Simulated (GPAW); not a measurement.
# Work function of RhCl3 monolayer at several levels

Aim: the work function of both faces of RhCl3 monolayer, and its spread over functionals and bases. Where a layer proves gapped, the work function hangs on where the smearing puts the Fermi level, and the band edges take its place.

Calculated with GPAW 26.7.0; GPAW, PAW setups; layer in a repeated cell with vacuum, relaxation of atoms and in-plane cell, in the first sound run; inputs show where later runs differ.

## (1) Starting point

The cell holds 8 atoms: 6 Cl and 2 Rh. Cell: a = 6.052 Å, b = 6.052 Å, c = 18.759 Å, α = 90.0°, β = 90.0°, γ = 120.0°. Vacuum lies along c.

Coordinates:

```cif
data_structure
_symmetry_space_group_name_H-M 'P 1'
_symmetry_Int_Tables_number 1
_cell_length_a 6.0515
_cell_length_b 6.0515
_cell_length_c 18.7595
_cell_angle_alpha 90.000
_cell_angle_beta 90.000
_cell_angle_gamma 120.000
_cell_volume 594.95
loop_
_atom_site_label
_atom_site_type_symbol
_atom_site_fract_x
_atom_site_fract_y
_atom_site_fract_z
_atom_site_occupancy
Cl1 Cl 0.64000 0.00000 0.42645 1
Cl2 Cl 0.00000 0.64000 0.42645 1
Cl3 Cl 0.36000 0.36000 0.42645 1
Rh4 Rh 0.33333 0.66667 0.50000 1
Rh5 Rh 0.66667 0.33333 0.50000 1
Cl6 Cl 0.36000 0.00000 0.57355 1
Cl7 Cl 0.00000 0.36000 0.57355 1
Cl8 Cl 0.64000 0.64000 0.57355 1
```

## (2) Relaxing the atoms

Forces are removed first; all later runs use this geometry.

File run.py:

```python
import json
import numpy as np
from ase import Atoms
from ase.filters import FrechetCellFilter
from ase.optimize import BFGS
from gpaw import GPAW, PW

slab = Atoms(
    ['Cl', 'Cl', 'Cl', 'Rh', 'Rh', 'Cl', 'Cl', 'Cl'],
    positions=[
        [3.87296, 0.00000, 8.00000],
        [-1.93648, 3.35408, 8.00000],
        [1.08927, 1.88667, 8.00000],
        [-0.00000, 3.49384, 9.37974],
        [3.02575, 1.74692, 9.37974],
        [2.17854, 0.00000, 10.75948],
        [-1.08927, 1.88667, 10.75948],
        [1.93648, 3.35408, 10.75948]],
    cell=[[6.0515, 0.0, 0.0], [-3.02575, 5.24075, 0.0], [0.0, 0.0, 18.7595]],
    pbc=[True, True, True])

slab.calc = GPAW(mode=PW(600), xc='PBE', kpts={'size': (6, 6, 1), 'gamma': True},
                 occupations={'name': 'fermi-dirac', 'width': 0.05}, nbands='160%',
                 convergence={'density': 1e-05}, maxiter=200,
                 symmetry={'tolerance': 1e-3}, txt='slab.txt')
result = {}
# The in-plane cell is free; stress needs a cell that repeats along all three vectors
path = []
opt = BFGS(FrechetCellFilter(slab, mask=[1, 1, 0, 0, 0, 1]), maxstep=0.2)
opt.attach(lambda: path.append((slab.get_potential_energy(), slab.positions.tolist(), slab.get_forces().tolist())))
result['relaxed'] = bool(opt.run(fmax=0.02, steps=45))
result['path'] = path
result['cell'] = slab.cell.tolist()
print('in-plane lattice', slab.cell.cellpar().round(4)[[0, 1, 5]])
energy = slab.get_potential_energy()
fermi = slab.calc.get_fermi_level()
v = slab.calc.get_electrostatic_potential().mean((0, 1)) - fermi
n = slab.calc.get_pseudo_density().mean((0, 1))
L = slab.cell[2, 2]
z = np.arange(len(v)) * L / len(v)
low, high = slab.positions[:, 2].min(), slab.positions[:, 2].max()
below, above = np.interp([low - 5.8, high + 5.8], z, v)
slopes = [np.interp(x, z, np.gradient(v, z)) for x in (low - 5.8, high + 5.8)]
eps = np.array([[slab.calc.get_eigenvalues(k, s) for k in range(len(slab.calc.get_ibz_k_points()))]
                for s in range(slab.calc.get_number_of_spins())]) - fermi
top, bottom = eps[eps < 0].max(), eps[eps > 0].min()
dipole = slab.get_dipole_moment()[2]
print(f'energy {energy:.4f} eV, Fermi level {fermi:.4f} eV, dipole {dipole:.5f} e A')
print(f'potential 5.8 A off the faces, from the Fermi level: lower {below:.4f} eV, upper {above:.4f} eV')
print(f'slope of the potential there: lower {slopes[0]:.5f}, upper {slopes[1]:.5f} eV/A')
print(f'nearest levels on the mesh: {top:.4f} and {bottom:.4f} eV')
print('magnetic moment', round(slab.get_magnetic_moment(), 3))
result.update(energy=energy, fermi=fermi, dipole=dipole, below=below, above=above, slopes=slopes, edges=[top, bottom],
              z=z.tolist(), v=v.tolist(), n=n.tolist(), positions=slab.positions.tolist(),
              forces=slab.get_forces(apply_constraint=False).tolist(), moments=slab.get_magnetic_moments().tolist())
json.dump(result, open('result.json', 'w'))
```

Command:

```console
$ OMP_NUM_THREADS=1 OPENBLAS_NUM_THREADS=1 python run.py
```

Log:

```text
Step          Energy          fmax
BFGS:    0      -30.398848        0.321656
BFGS:    1      -30.407285        0.289039
BFGS:    2      -30.443543        0.175990
BFGS:    3      -30.446805        0.162339
BFGS:    4      -30.464337        0.030924
BFGS:    5      -30.464380        0.031753
BFGS:    6      -30.464680        0.030737
BFGS:    7      -30.465037        0.026081
BFGS:    8      -30.465850        0.008636
in-plane lattice [  6.0825   6.0825 120.    ]
energy -30.4658 eV, Fermi level -2.9760 eV, dipole -0.00048 e A
potential 5.8 A off the faces, from the Fermi level: lower 5.7964 eV, upper 5.7972 eV
slope of the potential there: lower -0.00018, upper -0.00017 eV/A
nearest levels on the mesh: -0.7842 and 0.8374 eV
magnetic moment 0.0
```

Wall time 33 min (1 thread of Intel Xeon Platinum 8259CL at 2.50GHz (Skylake/Cascade Lake), shared host); peak memory 0.87 GiB.

This run has no spin polarisation, although Rh can carry a moment.

This step gave:

| Item | Value |
| --- | --- |
| dipole along the normal | -4.85e-4 e·Å |
| levels nearest the Fermi level on the mesh | -0.7842, 0.8374 eV from the Fermi level |

The electrostatic potential energy of an electron (without an applied field's), less the Fermi level, planar mean by z:

| z (Å) | electrostatic potential energy of an electron (without an applied field's), less the Fermi level, planar mean (eV) |
| --- | --- |
| 0.0 | 5.80 |
| 0.5 | 5.80 |
| 1.0 | 5.80 |
| 1.5 | 5.80 |
| 2.0 | 5.80 |
| 2.5 | 5.80 |
| 3.0 | 5.80 |
| 3.5 | 5.80 |
| 4.0 | 5.80 |
| 4.5 | 5.80 |
| 5.0 | 5.79 |
| 5.5 | 5.79 |
| 6.0 | 5.75 |
| 6.5 | 5.58 |
| 7.0 | 4.62 |
| 7.5 | -0.440 |
| 8.0 | -13.8 |
| 8.5 | -5.70 |
| 9.0 | -4.89 |
| 9.5 | -7.34 |
| 10.0 | -3.38 |
| 10.5 | -11.6 |
| 11.0 | -7.38 |
| 11.5 | 2.97 |
| 12.0 | 5.28 |
| 12.5 | 5.70 |
| 13.0 | 5.78 |
| 13.5 | 5.79 |
| 14.0 | 5.80 |
| 14.5 | 5.80 |
| 15.0 | 5.80 |
| 15.5 | 5.80 |
| 16.0 | 5.80 |
| 16.5 | 5.80 |
| 17.0 | 5.80 |
| 17.5 | 5.80 |
| 18.0 | 5.80 |
| 18.5 | 5.80 |

Table of pseudo valence density, planar mean by z:

| z (Å) | pseudo valence density, planar mean (e/Å³) |
| --- | --- |
| 0.00 | 0 |
| 0.52 | 0 |
| 1.04 | 0 |
| 1.56 | 0 |
| 2.08 | 0 |
| 2.43 | 0 |
| 2.95 | 0 |
| 3.47 | 0 |
| 4.00 | 4.0e-6 |
| 4.52 | 2.0e-5 |
| 5.04 | 1.0e-4 |
| 5.56 | 5.7e-4 |
| 6.08 | 0.00321 |
| 6.60 | 0.0190 |
| 6.95 | 0.0625 |
| 7.47 | 0.294 |
| 7.99 | 0.421 |
| 8.51 | 0.492 |
| 9.03 | 0.650 |
| 9.55 | 0.929 |
| 10.07 | 0.453 |
| 10.60 | 0.448 |
| 11.12 | 0.395 |
| 11.64 | 0.111 |
| 11.99 | 0.0345 |
| 12.51 | 0.00577 |
| 13.03 | 0.00101 |
| 13.55 | 1.8e-4 |
| 14.07 | 3.4e-5 |
| 14.59 | 6.4e-6 |
| 15.11 | 1.4e-6 |
| 15.63 | 0 |
| 16.15 | 0 |
| 16.50 | 0 |
| 17.02 | 0 |
| 17.54 | 0 |
| 18.06 | 0 |
| 18.59 | 0 |

The relaxation lowered the energy of the cell by 0.0670 eV (energies extrapolated to zero smearing; the optimiser's log prints free energies). The largest force left on a free atom is 0.0086 eV/Å.

## (3) Plane waves, PBE

With the geometry fixed, the planar mean of the potential gives the vacuum level on each side.

This step: GPAW, PAW setups; slab in vacuum (GPAW 26.7.0).

The cell differs from the one that the last finished run ended in (c 18.759 → 18.634 Å).

File run.py:

```python
import json
import numpy as np
from ase import Atoms
from gpaw import GPAW, PW

slab = Atoms(
    ['Cl', 'Cl', 'Cl', 'Rh', 'Rh', 'Cl', 'Cl', 'Cl'],
    positions=[
        [3.93010, 0.00000, 8.00000],
        [-1.96505, 3.40356, 8.00000],
        [1.07619, 1.86401, 8.00000],
        [0.00000, 3.51172, 9.31714],
        [3.04124, 1.75586, 9.31714],
        [2.15238, 0.00000, 10.63428],
        [-1.07619, 1.86401, 10.63428],
        [1.96505, 3.40356, 10.63428]],
    cell=[[6.08247, 0.0, 0.0], [-3.04124, 5.26757, 0.0], [0.0, 0.0, 18.6343]],
    pbc=[True, True, False])

slab.calc = GPAW(mode=PW(400), xc='PBE', kpts={'size': (6, 6, 1), 'gamma': True},
                 occupations={'name': 'fermi-dirac', 'width': 0.05}, nbands='160%',
                 convergence={'density': 1e-05}, maxiter=200,
                 poissonsolver={'dipolelayer': 'xy'},
                 symmetry={'tolerance': 1e-3}, txt='slab.txt')
result = {}
energy = slab.get_potential_energy()
fermi = slab.calc.get_fermi_level()
v = slab.calc.get_electrostatic_potential().mean((0, 1)) - fermi
n = slab.calc.get_pseudo_density().mean((0, 1))
L = slab.cell[2, 2]
z = np.arange(len(v)) * L / len(v)
low, high = slab.positions[:, 2].min(), slab.positions[:, 2].max()
below, above = np.interp([low - 5.8, high + 5.8], z, v)
slopes = [np.interp(x, z, np.gradient(v, z)) for x in (low - 5.8, high + 5.8)]
eps = np.array([[slab.calc.get_eigenvalues(k, s) for k in range(len(slab.calc.get_ibz_k_points()))]
                for s in range(slab.calc.get_number_of_spins())]) - fermi
top, bottom = eps[eps < 0].max(), eps[eps > 0].min()
dipole = slab.get_dipole_moment()[2]
print(f'energy {energy:.4f} eV, Fermi level {fermi:.4f} eV, dipole {dipole:.5f} e A')
print(f'potential 5.8 A off the faces, from the Fermi level: lower {below:.4f} eV, upper {above:.4f} eV')
print(f'slope of the potential there: lower {slopes[0]:.5f}, upper {slopes[1]:.5f} eV/A')
print(f'nearest levels on the mesh: {top:.4f} and {bottom:.4f} eV')
print('magnetic moment', round(slab.get_magnetic_moment(), 3))
result.update(energy=energy, fermi=fermi, dipole=dipole, below=below, above=above, slopes=slopes, edges=[top, bottom],
              z=z.tolist(), v=v.tolist(), n=n.tolist(), positions=slab.positions.tolist(),
              forces=slab.get_forces(apply_constraint=False).tolist(), moments=slab.get_magnetic_moments().tolist())
json.dump(result, open('result.json', 'w'))
```

Log:

```text
energy -30.2099 eV, Fermi level -2.9568 eV, dipole -0.00052 e A
potential 5.8 A off the faces, from the Fermi level: lower 5.7955 eV, upper 5.7987 eV
slope of the potential there: lower -0.00001, upper 0.00001 eV/A
nearest levels on the mesh: -0.7847 and 0.8377 eV
magnetic moment 0.0
```

Elapsed: 2.4 min, on 1 thread; peak memory 0.37 GiB.

This step gave:

| Item | Value |
| --- | --- |
| dipole along the normal | -5.19e-4 e·Å |
| levels nearest the Fermi level on the mesh | -0.7847, 0.8377 eV from the Fermi level |
| upper work function | 5.799 eV |
| lower work function | 5.795 eV |
| upper ionisation energy | 6.583 eV |

Electrostatic potential energy of an electron (without an applied field's), less the Fermi level, planar mean against z:

| z (Å) | electrostatic potential energy of an electron (without an applied field's), less the Fermi level, planar mean (eV) |
| --- | --- |
| 0 | 5.80 |
| 1 | 5.80 |
| 2 | 5.80 |
| 3 | 5.80 |
| 4 | 5.80 |
| 5 | 5.79 |
| 6 | 5.74 |
| 7 | 4.34 |
| 8 | -14.2 |
| 9 | -5.55 |
| 10 | -3.54 |
| 11 | -5.43 |
| 12 | 5.38 |
| 13 | 5.78 |
| 14 | 5.80 |
| 15 | 5.80 |
| 16 | 5.80 |
| 17 | 5.80 |
| 18 | 5.80 |

Pseudo valence density, planar mean against z:

| z (Å) | pseudo valence density, planar mean (e/Å³) |
| --- | --- |
| 0.00 | 1.9e-6 |
| 0.41 | 1.8e-6 |
| 1.04 | -1.1e-6 |
| 1.45 | 0 |
| 2.07 | 0 |
| 2.48 | -1.1e-6 |
| 2.90 | -1.6e-6 |
| 3.52 | 3.5e-6 |
| 3.93 | 6.3e-6 |
| 4.56 | 2.5e-5 |
| 4.97 | 1.0e-4 |
| 5.38 | 3.9e-4 |
| 6.00 | 0.00307 |
| 6.42 | 0.0125 |
| 7.04 | 0.104 |
| 7.45 | 0.324 |
| 7.87 | 0.426 |
| 8.49 | 0.482 |
| 8.90 | 0.563 |
| 9.52 | 0.877 |
| 9.94 | 0.449 |
| 10.56 | 0.440 |
| 10.97 | 0.424 |
| 11.39 | 0.196 |
| 12.01 | 0.0257 |
| 12.42 | 0.00620 |
| 13.04 | 7.8e-4 |
| 13.46 | 2.0e-4 |
| 13.87 | 5.4e-5 |
| 14.49 | 5.0e-6 |
| 14.91 | 0 |
| 15.53 | 2.5e-6 |
| 15.94 | 1.7e-6 |
| 16.36 | 0 |
| 16.98 | 0 |
| 17.39 | 0 |
| 18.01 | -1.6e-6 |
| 18.43 | -1.8e-6 |

The layer is gapped, so the Fermi level lies somewhere inside the gap, set by smearing and numerics, and these work functions are no property of the material; the band edges below the vacuum level are. The potential is flat to 1.4e-5 eV/Å where it is read, so the vacuum is wide enough.

## (4) Self-consistent run: xc = "LDA"

The same geometry under LDA, to see how far the functional moves the levels against the vacuum.

Edit run.py of step 3 so:

```diff
@@ -19,3 +19,3 @@
 
-slab.calc = GPAW(mode=PW(400), xc='PBE', kpts={'size': (6, 6, 1), 'gamma': True},
+slab.calc = GPAW(mode=PW(400), xc='LDA', kpts={'size': (6, 6, 1), 'gamma': True},
                  occupations={'name': 'fermi-dirac', 'width': 0.05}, nbands='160%',
```

Log:

```text
energy -35.5259 eV, Fermi level -3.1726 eV, dipole -0.00052 e A
potential 5.8 A off the faces, from the Fermi level: lower 6.0075 eV, upper 6.0107 eV
slope of the potential there: lower -0.00001, upper 0.00001 eV/A
nearest levels on the mesh: -0.7339 and 0.7831 eV
magnetic moment 0.0
```

Run time: 2.7 min. Hardware: 1 thread; peak memory 0.36 GiB.

Numbers from this step:

```yaml
dipole_along_the_normal: -5.17e-4 e·Å
levels_nearest_the_fermi_level_on_the_mesh: -0.7339, 0.7831 eV from the Fermi level
upper_work_function: 6.011 eV
lower_work_function: 6.007 eV
upper_ionisation_energy: 6.745 eV
```

The electrostatic potential energy of an electron (without an applied field's), less the Fermi level, planar mean by z:

| z (Å) | electrostatic potential energy of an electron (without an applied field's), less the Fermi level, planar mean (eV) |
| --- | --- |
| 0 | 6.01 |
| 1 | 6.01 |
| 2 | 6.01 |
| 3 | 6.01 |
| 4 | 6.01 |
| 5 | 6.01 |
| 6 | 5.96 |
| 7 | 4.53 |
| 8 | -14.0 |
| 9 | -5.27 |
| 10 | -3.28 |
| 11 | -5.24 |
| 12 | 5.59 |
| 13 | 6.00 |
| 14 | 6.01 |
| 15 | 6.01 |
| 16 | 6.01 |
| 17 | 6.01 |
| 18 | 6.01 |

The pseudo valence density, planar mean by z:

z (Å), pseudo valence density, planar mean (e/Å³) and a bar from the least value:
```
     0.00       0.00 
     0.62       0.00 
     1.24       0.00 
     1.86       0.00 
     2.48       0.00 
     3.11       0.00 
     3.73       0.00 
     4.35       0.00 
     5.18       0.00 
     5.80       0.00 
     6.42       0.01 
     7.04       0.10 ####
     7.66       0.42 ##############
     8.28       0.50 #################
     8.90       0.56 ###################
     9.52       0.88 ##############################
    10.15       0.48 ################
    10.77       0.43 ###############
    11.39       0.20 #######
    12.01       0.03 #
    12.63       0.00 
    13.25       0.00 
    14.08       0.00 
    14.70       0.00 
    15.32       0.00 
    15.94       0.00 
    16.56       0.00 
    17.18       0.00 
    17.81       0.00 
    18.43       0.00
```

Force by atom:

| atom | x (eV/Å) | y (eV/Å) | z (eV/Å) | size |
| --- | --- | --- | --- | --- |
| Cl1 | -0.330 | 0.000 | 0.659 | 0.737 |
| Cl2 | 0.165 | -0.286 | 0.659 | 0.737 |
| Cl3 | 0.165 | 0.286 | 0.659 | 0.737 |
| Rh4 | 0.000 | 0.000 | 0.000 | 0.000 |
| Rh5 | 0.000 | 0.000 | 0.000 | 0.000 |
| Cl6 | 0.330 | 0.000 | -0.659 | 0.737 |
| Cl7 | -0.165 | 0.286 | -0.659 | 0.737 |
| Cl8 | -0.165 | -0.286 | -0.659 | 0.737 |

The highest filled level lies 0.734 eV under the Fermi level, so the ionisation energy from the upper face is 6.011 + 0.734 = 6.745 eV, against 6.583 eV in the base run.

## (5) Self-consistent run: xc = "revPBE"

The same geometry under revPBE, to see how far the functional moves the levels against the vacuum.

Edit run.py of step 4 so:

```diff
@@ -19,3 +19,3 @@
 
-slab.calc = GPAW(mode=PW(400), xc='LDA', kpts={'size': (6, 6, 1), 'gamma': True},
+slab.calc = GPAW(mode=PW(400), xc='revPBE', kpts={'size': (6, 6, 1), 'gamma': True},
                  occupations={'name': 'fermi-dirac', 'width': 0.05}, nbands='160%',
```

Log:

```text
energy -27.8847 eV, Fermi level -2.8714 eV, dipole -0.00052 e A
potential 5.8 A off the faces, from the Fermi level: lower 5.7046 eV, upper 5.7078 eV
slope of the potential there: lower -0.00001, upper 0.00001 eV/A
nearest levels on the mesh: -0.7960 and 0.8508 eV
magnetic moment 0.0
```

The job ended after 2.8 min (1 thread; peak memory 0.37 GiB).

Numbers from this step:

* dipole along the normal: -5.19e-4 e·Å
* levels nearest the Fermi level on the mesh: -0.7960, 0.8508 eV from the Fermi level
* upper work function: 5.708 eV
* lower work function: 5.705 eV
* upper ionisation energy: 6.504 eV

The highest filled level lies 0.796 eV under the Fermi level, so the ionisation energy from the upper face is 5.708 + 0.796 = 6.504 eV, against 6.583 eV in the base run.

## (6) OptPBE vdW: xc = "optPBE-vdW"

The same geometry under optPBE-vdW, to see how far the functional moves the levels against the vacuum (the van der Waals functionals take revPBE setups).

Edit run.py of step 5 so:

```diff
@@ -19,3 +19,3 @@
 
-slab.calc = GPAW(mode=PW(400), xc='revPBE', kpts={'size': (6, 6, 1), 'gamma': True},
+slab.calc = GPAW(mode=PW(400), xc='optPBE-vdW', kpts={'size': (6, 6, 1), 'gamma': True},
                  occupations={'name': 'fermi-dirac', 'width': 0.05}, nbands='160%',
```

Log:

```text
energy -92.6323 eV, Fermi level -3.1709 eV, dipole -0.00052 e A
potential 5.8 A off the faces, from the Fermi level: lower 6.0483 eV, upper 6.0515 eV
slope of the potential there: lower -0.00001, upper 0.00001 eV/A
nearest levels on the mesh: -0.7968 and 0.8500 eV
magnetic moment 0.0
```

The job ended after 3.7 min (1 thread; peak memory 0.76 GiB).

This step gave:

- levels nearest the Fermi level on the mesh: -0.7968, 0.8500 eV from the Fermi level
- upper work function: 6.052 eV
- lower work function: 6.048 eV
- upper ionisation energy: 6.848 eV

The highest filled level lies 0.797 eV under the Fermi level, so the ionisation energy from the upper face is 6.052 + 0.797 = 6.848 eV, against 6.583 eV in the base run.

## (7) Self-consistent run: xc = "vdW-DF2"

The same geometry under vdW-DF2, to see how far the functional moves the levels against the vacuum (the van der Waals functionals take revPBE setups).

Edit run.py of step 6 so:

```diff
@@ -19,3 +19,3 @@
 
-slab.calc = GPAW(mode=PW(400), xc='optPBE-vdW', kpts={'size': (6, 6, 1), 'gamma': True},
+slab.calc = GPAW(mode=PW(400), xc='vdW-DF2', kpts={'size': (6, 6, 1), 'gamma': True},
                  occupations={'name': 'fermi-dirac', 'width': 0.05}, nbands='160%',
```

Log:

```text
energy -383.7203 eV, Fermi level -3.3352 eV, dipole -0.00052 e A
potential 5.8 A off the faces, from the Fermi level: lower 6.2500 eV, upper 6.2532 eV
slope of the potential there: lower -0.00003, upper 0.00003 eV/A
nearest levels on the mesh: -0.8282 and 0.8764 eV
magnetic moment 0.0
```

Wall time 3.1 min (1 thread); peak memory 0.77 GiB.

Numbers from this step:

| Property | Result |
| --- | --- |
| levels nearest the Fermi level on the mesh | -0.8282, 0.8764 eV from the Fermi level |
| upper work function | 6.253 eV |
| lower work function | 6.250 eV |
| upper ionisation energy | 7.081 eV |

Electrostatic potential energy of an electron (without an applied field's), less the Fermi level, planar mean against z:

| z (Å) | electrostatic potential energy of an electron (without an applied field's), less the Fermi level, planar mean (eV) |
| --- | --- |
| 0 | 6.25 |
| 1 | 6.25 |
| 2 | 6.25 |
| 3 | 6.25 |
| 4 | 6.25 |
| 5 | 6.25 |
| 6 | 6.19 |
| 7 | 4.69 |
| 8 | -14.0 |
| 9 | -5.53 |
| 10 | -3.47 |
| 11 | -5.17 |
| 12 | 5.79 |
| 13 | 6.23 |
| 14 | 6.25 |
| 15 | 6.25 |
| 16 | 6.25 |
| 17 | 6.25 |
| 18 | 6.25 |

The highest filled level lies 0.828 eV under the Fermi level, so the ionisation energy from the upper face is 6.253 + 0.828 = 7.081 eV, against 6.583 eV in the base run.

(Continued in part 2 of 2.)

[Logs are printed without paths, hosts, clocks, repeated set-up lines and the standing remarks that a program may print on its own settings, such as how far it seeks lower states.]

[Hosts, paths, dates, database ids (printed as entryN), source tags and the programs' standing remarks are cut or masked in the printed files.]
